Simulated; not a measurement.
# The perfect armchair germanene nanoribbon (N = 4, H edges), part 2 of 3

What gap, if any, does the armchair germanene nanoribbon (N = 4, H edges) have, and how does it change under strain?

DFT PBE, plane waves, PAW; relaxation of a wire's period (the session's first sound run).

So far. Step 2 (Relaxing the period): The cell's length comes to 7.007 Å with spin left out.

### Step 3. Bands of the perfect wire

This step: DFT PBE, plane waves, PAW; bands of a perfect wire.

At the relaxed period the bands are computed along the axis; those that cross an energy going forward count the channels that a perfect wire would open there.

Contents of input.yaml:

```yaml
crystal:
  lattice:
    - [15.747, 0.0, 0.0]
    - [0.0, 7.67, 0.0]
    - [0.0, 0.0, 7.006823796]
  atoms:
    - { symbol: Ge, position: [0.311645166, 0.549271378, 0.00705351] }
    - { symbol: Ge, position: [0.563907819, 0.542844591, 0.999330188] }
    - { symbol: Ge, position: [0.311645166, 0.450728622, 0.326279823] }
    - { symbol: Ge, position: [0.563907819, 0.457155409, 0.334003146] }
    - { symbol: H, position: [0.771647561, 0.5005303, 0.398185123] }
    - { symbol: H, position: [0.228352439, 0.4994697, 0.435148211] }
    - { symbol: Ge, position: [0.436092181, 0.542844591, 0.499330188] }
    - { symbol: Ge, position: [0.688354834, 0.549271378, 0.50705351] }
    - { symbol: Ge, position: [0.436092181, 0.457155409, 0.834003146] }
    - { symbol: Ge, position: [0.688354834, 0.450728622, 0.826279823] }
    - { symbol: H, position: [0.228352439, 0.5005303, 0.898185123] }
    - { symbol: H, position: [0.771647561, 0.4994697, 0.935148211] }
kpoints:
  mp_grid: { grid: [1, 1, 12] }
  band_path: { path: ["Γ", Z], npoints: 90 }
scf:
  occupations: { method: fermi_dirac, width: 0.05 }
hamiltonian:
  xc: pbe
output:
  dos: { e_range: [-5, 4] }
  write_potential: true
  write_density: true
  volumetric_format: npy
```

Run with:

```console
dft run input.yaml --threads 4 --pin off --max-ram 16384MiB --backend cpu --events-out ev --progress --plain --runs-dir out
```

Numbers of over 12 decimals in the logs are rounded to 6 here.

The program printed:

```text
[...]
Crystal: 12 atoms, lattice volume = 846.281 Å³
Basis set: ecut = 420 eV, 16575 PW (Γ)
Bands: 70, of which v1, the nominal top of the filled ones, is band 58 counted from 1 (57 counted from 0)
Symmetry: 4 space group operations
[...]
k-points: 7 of 12
[...]
SCF iter   1: F=—  HF=-34417.719861 eV  |F-HF|=—  |Δ(HF+E_count)|=         —  Δρ=1.46e-3  dr2=6.05e-2  ethr=1.77e-3  ⟨swp⟩=7.9  Hψ=1953  notcnv=0  defer=6
[...]
SCF iter   7: F=-34417.727522 eV  HF=-34417.727522 eV  |F-HF|=3.51e-7  |Δ(HF+E_count)|=   1.07e-5  Δρ=2.45e-6  dr2=5.44e-8  ethr=8.62e-11  ⟨swp⟩=11.4  Hψ=2217  notcnv=0
SCF 1 converged in 7 iterations: F = -34417.727522 eV  dr2 = 5.44e-8
[...]
NSCF: frozen V_eff on 91 k-points
WARN: The output density's exchange-correlation potential varies sharply where the density is thin. Do not read a vacuum level from v_tot or v_xc, or from such a field of the output density. On a cell that repeats whose density bears no net charge and no dipole along the vacuum's axis use v_es (v_loc + v_h of the components); under efield.dipole_correction with no amplitude use v_es + v_field, which holds any externa [...]
SCF converged after 7 iterations
Free energy (F): -34417.727522 eV
[...]
Internal energy: -34417.727447 eV  (E = F + TS)
E sigma→0 (E₀):  -34417.727484 eV
Entropy (-TS):   -0.000075 eV (-0.006 meV/atom)
Fermi energy:    -1.625179 eV
[...]
--- Band table (eV; the first three rows and the last of 7) ---
  k-point 0: bands = [... 54 lower, -3.0539, -2.7925, -2.2825, -2.0451, -1.1871, -1.1426, 0.0668, 0.1380, ... 8 higher]
  k-point 1: bands = [... 54 lower, -3.0511, -2.8601, -2.3752, -2.0871, -1.1564, -1.0401, 0.0396, 0.1635, ... 8 higher]
  k-point 2: bands = [... 54 lower, -3.0468, -3.0456, -2.5858, -2.2006, -1.0739, -0.8011, -0.0406, 0.2494, ... 8 higher]
  k-point 6: bands = [... 54 lower, -3.4740, -3.4740, -2.8903, -2.8903, -0.5563, -0.5563, 0.2258, 0.2258, ... 8 higher]
```

It took 42 s on 4 threads of Arm Neoverse V2, shared host; peak memory 3 GiB.

Numbers from this step:

```
band gap : 0.8580 eV
```

The electronic bands at the labelled points (eV, zero at the Fermi level):

| point | band 55 | band 56 | band 57 | band 58 | band 59 | band 60 | band 61 | band 62 |
| --- | --- | --- | --- | --- | --- | --- | --- | --- |
| Γ | -1.43 | -1.17 | -0.66 | -0.42 | 0.44 | 0.48 | 1.69 | 1.76 |
| halfway | -1.68 | -1.43 | -1.20 | -0.73 | 0.67 | 1.11 | 1.46 | 2.00 |
| Z | -1.85 | -1.85 | -1.27 | -1.27 | 1.07 | 1.07 | 1.85 | 1.85 |

The gap is 0.858 eV, with spin left out.

The path shows a direct gap of 0.86 eV (valence top at Γ, conduction bottom at Γ).

### Step 4. Strain along the wire, period over the relaxed period 0.96

This step: DFT PBE, plane waves, PAW; relaxation at a fixed period.

The period is set to 0.96 times the relaxed one and the atoms relax within it: strain changes bond lengths and angles, which shifts the bands against each other. Against the first PBE run of this kind, the mesh along the wire has 9 points against 12.

The cell differs from the one that the last finished run ended in (c 7.007 → 6.727 Å).

Edit input.yaml of step 3 so:

```diff
@@ -4,3 +4,3 @@
     - [0.0, 7.67, 0.0]
-    - [0.0, 0.0, 7.006823796]
+    - [0.0, 0.0, 6.7265508442]
   atoms:
@@ -19,3 +19,3 @@
 kpoints:
-  mp_grid: { grid: [1, 1, 12] }
+  mp_grid: { grid: [1, 1, 9] }
   band_path: { path: ["Γ", Z], npoints: 90 }
@@ -25,6 +25,6 @@
   xc: pbe
+relax:
+  max_steps: 40
+  f_tol: 0.02
 output:
-  dos: { e_range: [-5, 4] }
-  write_potential: true
-  write_density: true
-  volumetric_format: npy
+  stress: true
```

The program printed:

```text
Warning: output.stress: scf.convergence.dr2_threshold = 1e-7 eV (the SCF's general default) is looser than the 1.2e-9 eV advised for a printed stress (1e-10 eV for each atom of the cell: 12). What an SCF threshold leaves in a stress goes as its square root, and in the free energy as the threshold itself, and one threshold admits the most on a small cell: [figures from the program's tests cut] Every solve of this run  [...]
[...]
Crystal: 12 atoms, lattice volume = 812.429 Å³
Basis set: ecut = 420 eV, 15847 PW (Γ), exchange–correlation on 216×108×90 points (8 copies of the dense FFT grid, shifted against one another)
Bands: 70, of which v1, the nominal top of the filled ones, is band 58 counted from 1 (57 counted from 0)
Symmetry: 4 space group operations
[...]
k-points: 5 of 9
[...]
SCF iter   1: F=—  HF=-34417.529423 eV  |F-HF|=—  |Δ(HF+E_count)|=         —  Δρ=1.47e-3  dr2=5.47e-2  ethr=1.77e-3  ⟨swp⟩=7.4  Hψ=1374  notcnv=0  defer=4
[...]
SCF iter   6: F=-34417.537818 eV  HF=-34417.537814 eV  |F-HF|=3.87e-6  |Δ(HF+E_count)|=   3.55e-5  Δρ=2.13e-5  dr2=3.75e-6  ethr=8.62e-9  ⟨swp⟩=4.2  Hψ=1041  notcnv=0
SCF 1 converged in 6 iterations: F = -34417.537818 eV  dr2 = 3.75e-6
[...]
relax step   1: F+E_penalty+E_count = -34417.53781820 eV  Δ(F+E_penalty+E_count) = +0.000e0 eV  max|allowed force component| = 5.467e-1 eV/Å  Δτ_max = 0.0000 Å  (6 SCF iters, dr2 threshold 1.00e-5 eV, accepted)
[...]
SCF iter   6: F=-34417.639070 eV  HF=-34417.639067 eV  |F-HF|=3.14e-6  |Δ(HF+E_count)|=   1.38e-5  Δρ=1.77e-5  dr2=2.99e-6  ethr=1.61e-8  ⟨swp⟩=4.0  Hψ=1240  notcnv=0
SCF 2 converged in 6 iterations: F = -34417.639070 eV  dr2 = 2.99e-6
relax step   2: F+E_penalty+E_count = -34417.63906969 eV  Δ(F+E_penalty+E_count) = -1.013e-1 eV  max|allowed force component| = 1.113e-1 eV/Å  Δτ_max = 0.1167 Å  (6 SCF iters, dr2 threshold 1.87e-5 eV, accepted)
SCF iter   1: F=—  HF=-34417.654147 eV  |F-HF|=—  |Δ(HF+E_count)|=         —  Δρ=1.79e-3  dr2=1.89e-2  ethr=2.25e-4  ⟨swp⟩=3.0  Hψ=603  notcnv=0  defer=25
[...]
SCF iter   6: F=-34417.650403 eV  HF=-34417.650403 eV  |F-HF|=5.80e-7  |Δ(HF+E_count)|=   1.60e-6  Δρ=5.43e-6  dr2=3.18e-7  ethr=6.67e-10  ⟨swp⟩=4.0  Hψ=1240  notcnv=0
SCF 3 converged in 6 iterations: F = -34417.650403 eV  dr2 = 3.18e-7
[...]
relax step   3: F+E_penalty+E_count = -34417.65040329 eV  Δ(F+E_penalty+E_count) = -1.133e-2 eV  max|allowed force component| = 4.126e-2 eV/Å  Δτ_max = 0.0603 Å  (6 SCF iters, dr2 threshold 7.74e-7 eV, accepted)
SCF iter   1: F=—  HF=-34417.651654 eV  |F-HF|=—  |Δ(HF+E_count)|=         —  Δρ=4.57e-4  dr2=1.24e-3  ethr=9.23e-6  ⟨swp⟩=2.0  Hψ=570  notcnv=0  defer=25
[...]
SCF iter   6: F=-34417.651392 eV  HF=-34417.651392 eV  |F-HF|=9.02e-8  |Δ(HF+E_count)|=   9.12e-8  Δρ=1.66e-6  dr2=2.95e-8  ethr=8.62e-11  ⟨swp⟩=4.0  Hψ=1040  notcnv=0
SCF 4 converged in 6 iterations: F = -34417.651392 eV  dr2 = 2.95e-8
relax step   4: F+E_penalty+E_count = -34417.65139222 eV  Δ(F+E_penalty+E_count) = -9.889e-4 eV  max|allowed force component| = 8.842e-3 eV/Å  Δτ_max = 0.0123 Å  (6 SCF iters, accepted)
[...]
the band table was solved once a step of the walk had ended and its energy, with any forces and stress, was formed, with the checks that follow a solve (1844 applications of the Hamiltonian). They found nothing against the state; the energy, forces and stress were not computed again (output.eigenvalues in the input reference)
[...]
SCF converged after 6 iterations
Free energy (F): -34417.651392 eV
[...]
Internal energy: -34417.651357 eV  (E = F + TS)
E sigma→0 (E₀):  -34417.651375 eV
Entropy (-TS):   -0.000035 eV (-0.003 meV/atom)
Fermi energy:    -1.499406 eV
[...]
--- Forces (eV/Å), atoms counted from 1 ---
  atom   1  Ge    -0.00111342     0.00574545    -0.00169094
  atom   2  Ge     0.00364233    -0.00698395     0.00884239
  atom   3  Ge    -0.00111342    -0.00574545     0.00169094
  atom   4  Ge     0.00364233     0.00698395    -0.00884239
  atom   5  H     -0.00124938    -0.00137871    -0.00017530
  atom   6  H      0.00124938     0.00137871     0.00017530
  atom   7  Ge    -0.00364233    -0.00698395     0.00884239
  atom   8  Ge     0.00111342     0.00574545    -0.00169094
  atom   9  Ge    -0.00364233     0.00698395    -0.00884239
  atom  10  Ge     0.00111342    -0.00574545     0.00169094
  atom  11  H      0.00124938    -0.00137871    -0.00017530
  atom  12  H     -0.00124938     0.00137871     0.00017530
  max |Σ_I F_I| component: 3.93e-18 eV/Å
--- Stress (GPa, compression-positive) ---
       -0.000148       0.000000       0.000000
        0.000000       0.237200       0.009656
        0.000000       0.009656       0.757702
  P = ⅓ Tr σ = 0.3316 GPa (3.316 kbar)
--- Band table (eV; the first three rows and the last of 5) ---
  k-point 0: bands = [... 54 lower, -2.9945, -2.5050, -2.0930, -1.9695, -1.0098, -0.9606, 0.1885, 0.5721, ... 8 higher]
  k-point 1: bands = [... 54 lower, -2.9877, -2.5904, -2.2606, -2.0297, -0.9745, -0.7844, 0.1374, 0.5646, ... 8 higher]
  k-point 2: bands = [... 54 lower, -2.9683, -2.8564, -2.5947, -2.1953, -0.8767, -0.4267, -0.0084, 0.5645, ... 8 higher]
  k-point 4: bands = [... 54 lower, -3.2682, -3.2288, -2.9077, -2.6809, -0.5658, -0.3951, 0.2721, 0.4860, ... 8 higher]
--- Relaxed structure (4 steps of the walk, 4 accepted, 0 SCFs on fresh bases) ---
  F+E_penalty+E_count = -34417.65139222 eV   max|allowed force component| = 8.842e-3 eV/Å
  atoms:
    - { symbol: Ge, position: [0.307346, 0.548432, 0.00153664] }
    - { symbol: Ge, position: [0.564777, 0.544384, 0.995787] }
    - { symbol: Ge, position: [0.307346, 0.451568, 0.331797] }
    - { symbol: Ge, position: [0.564777, 0.455616, 0.337547] }
    - { symbol: H, position: [0.772767, 0.498410, 0.376992] }
    - { symbol: H, position: [0.227233, 0.501590, 0.456341] }
    - { symbol: Ge, position: [0.435223, 0.544384, 0.495787] }
    - { symbol: Ge, position: [0.692654, 0.548432, 0.501537] }
    - { symbol: Ge, position: [0.435223, 0.455616, 0.837547] }
    - { symbol: Ge, position: [0.692654, 0.451568, 0.831797] }
    - { symbol: H, position: [0.227233, 0.498410, 0.876992] }
    - { symbol: H, position: [0.772767, 0.501590, 0.956341] }
```

It took 46 s on 4 threads; peak memory 3 GiB; 3 min of CPU time.

Relaxation path:

| step | energy less that of the first step (eV) | largest force component (eV/Å) |
| --- | --- | --- |
| 1 | 0.0000 | 0.5467 |
| 2 | -0.1013 | 0.1113 |
| 3 | -0.1126 | 0.0413 |
| 4 | -0.1136 | 0.0088 |

Forces are held to the 4 operations that the run works with; a distortion that breaks them can't arise in this run.

The atoms that moved most (Å):

| atom | dx | dy | dz | length |
| --- | --- | --- | --- | --- |
| H11 | -0.018 | -0.016 | -0.143 | 0.145 |
| H5 | 0.018 | -0.016 | -0.143 | 0.145 |
| H12 | 0.018 | 0.016 | 0.143 | 0.145 |
| H6 | -0.018 | 0.016 | 0.143 | 0.145 |
| Ge10 | 0.068 | 0.006 | 0.037 | 0.077 |
| Ge3 | -0.068 | 0.006 | 0.037 | 0.077 |
| Ge8 | 0.068 | -0.006 | -0.037 | 0.077 |
| Ge1 | -0.068 | -0.006 | -0.037 | 0.077 |

The relaxed structure:

```cif
data_structure
_symmetry_space_group_name_H-M 'P 1'
_symmetry_Int_Tables_number 1
_cell_length_a 15.7470
_cell_length_b 7.6700
_cell_length_c 6.7266
_cell_angle_alpha 90.000
_cell_angle_beta 90.000
_cell_angle_gamma 90.000
_cell_volume 812.43
loop_
_atom_site_label
_atom_site_type_symbol
_atom_site_fract_x
_atom_site_fract_y
_atom_site_fract_z
_atom_site_occupancy
Ge1 Ge 0.30735 0.54843 0.00154 1
Ge2 Ge 0.56478 0.54438 0.99579 1
Ge3 Ge 0.30735 0.45157 0.33180 1
Ge4 Ge 0.56478 0.45562 0.33755 1
H5 H 0.77277 0.49841 0.37699 1
H6 H 0.22723 0.50159 0.45634 1
Ge7 Ge 0.43522 0.54438 0.49579 1
Ge8 Ge 0.69265 0.54843 0.50154 1
Ge9 Ge 0.43522 0.45562 0.83755 1
Ge10 Ge 0.69265 0.45157 0.83180 1
H11 H 0.22723 0.49841 0.87699 1
H12 H 0.77277 0.50159 0.95634 1
```

This step gave:

* band gap: 0.9597 eV

Electronic bands along the path, in eV, zero at the Fermi level:

| point | band 55 | band 56 | band 57 | band 58 | band 59 | band 60 | band 61 | band 62 |
| --- | --- | --- | --- | --- | --- | --- | --- | --- |
| Γ | -1.50 | -1.01 | -0.59 | -0.47 | 0.49 | 0.54 | 1.69 | 2.07 |
| halfway | -1.47 | -1.45 | -1.18 | -0.75 | 0.66 | 1.17 | 1.44 | 2.07 |
| Z | -1.83 | -1.83 | -1.30 | -1.30 | 1.02 | 1.02 | 1.89 | 1.89 |

The gap is 0.960 eV, against 0.858 eV under PBE at the relaxed period.

### Step 5. Strain along the wire, period over the relaxed period 0.98

The period is set to 0.98 times the relaxed one and the atoms relax within it: strain changes bond lengths and angles, which shifts the bands against each other. Against the first PBE run of this kind, the mesh along the wire has 9 points against 12.

The cell differs from the one that the last finished run ended in (c 6.727 → 6.867 Å).

Edit input.yaml of step 4 so:

```diff
@@ -4,3 +4,3 @@
     - [0.0, 7.67, 0.0]
-    - [0.0, 0.0, 6.7265508442]
+    - [0.0, 0.0, 6.8666873201]
   atoms:
```

The program printed:

```text
[...]
Crystal: 12 atoms, lattice volume = 829.355 Å³
Basis set: ecut = 420 eV, 16215 PW (Γ), exchange–correlation on 216×108×96 points (8 copies of the dense FFT grid, shifted against one another)
Bands: 70, of which v1, the nominal top of the filled ones, is band 58 counted from 1 (57 counted from 0)
Symmetry: 4 space group operations
[...]
- { symbol: H, position: [0.771854, 0.498940, 0.387085] }
    - { symbol: H, position: [0.228146, 0.501060, 0.446248] }
    - { symbol: Ge, position: [0.435827, 0.543993, 0.497901] }
    - { symbol: Ge, position: [0.690194, 0.547995, 0.504173] }
    - { symbol: Ge, position: [0.435827, 0.456007, 0.835433] }
    - { symbol: Ge, position: [0.690194, 0.452005, 0.829161] }
    - { symbol: H, position: [0.228146, 0.498940, 0.887085] }
    - { symbol: H, position: [0.771854, 0.501060, 0.946248] }
[key lines of the parts left out:]
SCF converged after 6 iterations
Free energy (F): -34417.710111 eV
Fermi energy:    -1.559814 eV
P = ⅓ Tr σ = 0.2124 GPa (2.124 kbar)
```

Elapsed: 46 s, on 4 threads; peak memory 3 GiB; 2.9 min of CPU time.

Relaxation path:

| step | energy less that of the first step (eV) | largest force component (eV/Å) |
| --- | --- | --- |
| 1 | 0.0000 | 0.2288 |
| 2 | -0.0229 | 0.0512 |
| 3 | -0.0255 | 0.0186 |

Forces are held to the 4 operations that the run works with; a distortion that breaks them can't arise in this run.

The atoms that moved most (Å):

| atom | dx | dy | dz | length |
| --- | --- | --- | --- | --- |
| H11 | -0.003 | -0.012 | -0.076 | 0.077 |
| H5 | 0.003 | -0.012 | -0.076 | 0.077 |
| H6 | -0.003 | 0.012 | 0.076 | 0.077 |
| H12 | 0.003 | 0.012 | 0.076 | 0.077 |
| Ge3 | -0.029 | 0.010 | 0.020 | 0.036 |
| Ge10 | 0.029 | 0.010 | 0.020 | 0.036 |
| Ge1 | -0.029 | -0.010 | -0.020 | 0.036 |
| Ge8 | 0.029 | -0.010 | -0.020 | 0.036 |

The relaxed structure:

```xyz
12
Lattice="15.7470 0.0000 0.0000 0.0000 7.6700 0.0000 0.0000 0.0000 6.8667" Properties=species:S:1:pos:R:3
Ge    4.8785    4.2031    0.0287
Ge    8.8840    4.1724    6.8523
Ge    4.8785    3.4669    2.2602
Ge    8.8840    3.4976    2.3033
H    12.1544    3.8269    2.6580
H     3.5926    3.8431    3.0642
Ge    6.8630    4.1724    3.4189
Ge   10.8685    4.2031    3.4620
Ge    6.8630    3.4976    5.7367
Ge   10.8685    3.4669    5.6936
H     3.5926    3.8269    6.0913
H    12.1544    3.8431    6.4976
```

The electronic bands at the labelled points (eV, zero at the Fermi level):

| point | band 55 | band 56 | band 57 | band 58 | band 59 | band 60 | band 61 | band 62 |
| --- | --- | --- | --- | --- | --- | --- | --- | --- |
| Γ | -1.47 | -1.10 | -0.63 | -0.44 | 0.46 | 0.50 | 1.70 | 1.98 |
| halfway | -1.58 | -1.45 | -1.20 | -0.74 | 0.66 | 1.14 | 1.46 | 2.05 |
| Z | -1.86 | -1.86 | -1.29 | -1.29 | 1.05 | 1.05 | 1.87 | 1.87 |

The gap is 0.907 eV, against 0.858 eV under PBE at the relaxed period.

### Step 6. Strain along the wire, period over the relaxed period 1.02

The period is set to 1.02 times the relaxed one and the atoms relax within it: strain changes bond lengths and angles, which shifts the bands against each other. Against the first PBE run of this kind, the mesh along the wire has 9 points against 12.

The cell differs from the one that the last finished run ended in (c 6.867 → 7.147 Å).

Edit input.yaml of step 5 so:

```diff
@@ -4,3 +4,3 @@
     - [0.0, 7.67, 0.0]
-    - [0.0, 0.0, 6.8666873201]
+    - [0.0, 0.0, 7.1469602719]
   atoms:
```

The program printed:

```text
[...]
Crystal: 12 atoms, lattice volume = 863.206 Å³
Basis set: ecut = 420 eV, 16879 PW (Γ), exchange–correlation on 216×108×96 points (8 copies of the dense FFT grid, shifted against one another)
Bands: 70, of which v1, the nominal top of the filled ones, is band 58 counted from 1 (57 counted from 0)
Symmetry: 4 space group operations
[...]
- { symbol: H, position: [0.771060, 0.499539, 0.408471] }
    - { symbol: H, position: [0.228940, 0.500461, 0.424862] }
    - { symbol: Ge, position: [0.436602, 0.542996, 0.500911] }
    - { symbol: Ge, position: [0.686218, 0.548389, 0.509400] }
    - { symbol: Ge, position: [0.436602, 0.457004, 0.832422] }
    - { symbol: Ge, position: [0.686218, 0.451611, 0.823933] }
    - { symbol: H, position: [0.228940, 0.499539, 0.908471] }
    - { symbol: H, position: [0.771060, 0.500461, 0.924862] }
[key lines of the parts left out:]
SCF converged after 5 iterations
Free energy (F): -34417.706441 eV
Fermi energy:    -1.681784 eV
P = ⅓ Tr σ = -0.0589 GPa (-0.589 kbar)
```

Run time: 48 s. Hardware: 4 threads; peak memory 3.1 GiB; 3.1 min of CPU time.

Step by step:

| step | energy less that of the first step (eV) | largest force component (eV/Å) |
| --- | --- | --- |
| 1 | 0.0000 | 0.2018 |
| 2 | -0.0195 | 0.0702 |
| 3 | -0.0228 | 0.0307 |
| 4 | -0.0234 | 0.0151 |

The run keeps the 4 symmetry operations that it works with, so distortions that break them were not tested.

The atoms that moved most (Å):

| atom | dx | dy | dz | length |
| --- | --- | --- | --- | --- |
| H12 | -0.009 | 0.008 | -0.074 | 0.074 |
| H6 | 0.009 | 0.008 | -0.074 | 0.074 |
| H11 | 0.009 | -0.008 | 0.074 | 0.074 |
| H5 | -0.009 | -0.008 | 0.074 | 0.074 |
| Ge8 | -0.034 | -0.007 | 0.017 | 0.038 |
| Ge1 | 0.034 | -0.007 | 0.017 | 0.038 |
| Ge10 | -0.034 | 0.007 | -0.017 | 0.038 |
| Ge3 | 0.034 | 0.007 | -0.017 | 0.038 |

The relaxed structure:

```cif
data_structure
_symmetry_space_group_name_H-M 'P 1'
_symmetry_Int_Tables_number 1
_cell_length_a 15.7470
_cell_length_b 7.6700
_cell_length_c 7.1470
_cell_angle_alpha 90.000
_cell_angle_beta 90.000
_cell_angle_gamma 90.000
_cell_volume 863.21
loop_
_atom_site_label
_atom_site_type_symbol
_atom_site_fract_x
_atom_site_fract_y
_atom_site_fract_z
_atom_site_occupancy
Ge1 Ge 0.31378 0.54839 0.00940 1
Ge2 Ge 0.56340 0.54300 0.00091 1
Ge3 Ge 0.31378 0.45161 0.32393 1
Ge4 Ge 0.56340 0.45700 0.33242 1
H5 H 0.77106 0.49954 0.40847 1
H6 H 0.22894 0.50046 0.42486 1
Ge7 Ge 0.43660 0.54300 0.50091 1
Ge8 Ge 0.68622 0.54839 0.50940 1
Ge9 Ge 0.43660 0.45700 0.83242 1
Ge10 Ge 0.68622 0.45161 0.82393 1
H11 H 0.22894 0.49954 0.90847 1
H12 H 0.77106 0.50046 0.92486 1
```

The gap is 0.814 eV, against 0.858 eV under PBE at the relaxed period.

(Part 2 of 3 ends here.)

[Logs are printed without paths, hosts, clocks, repeated set-up lines and the standing remarks that a program may print on its own settings, such as how far it seeks lower states.]

[Hosts, paths, dates, database ids (printed as entryN), source tags and the programs' standing remarks are cut or masked in the printed files.]
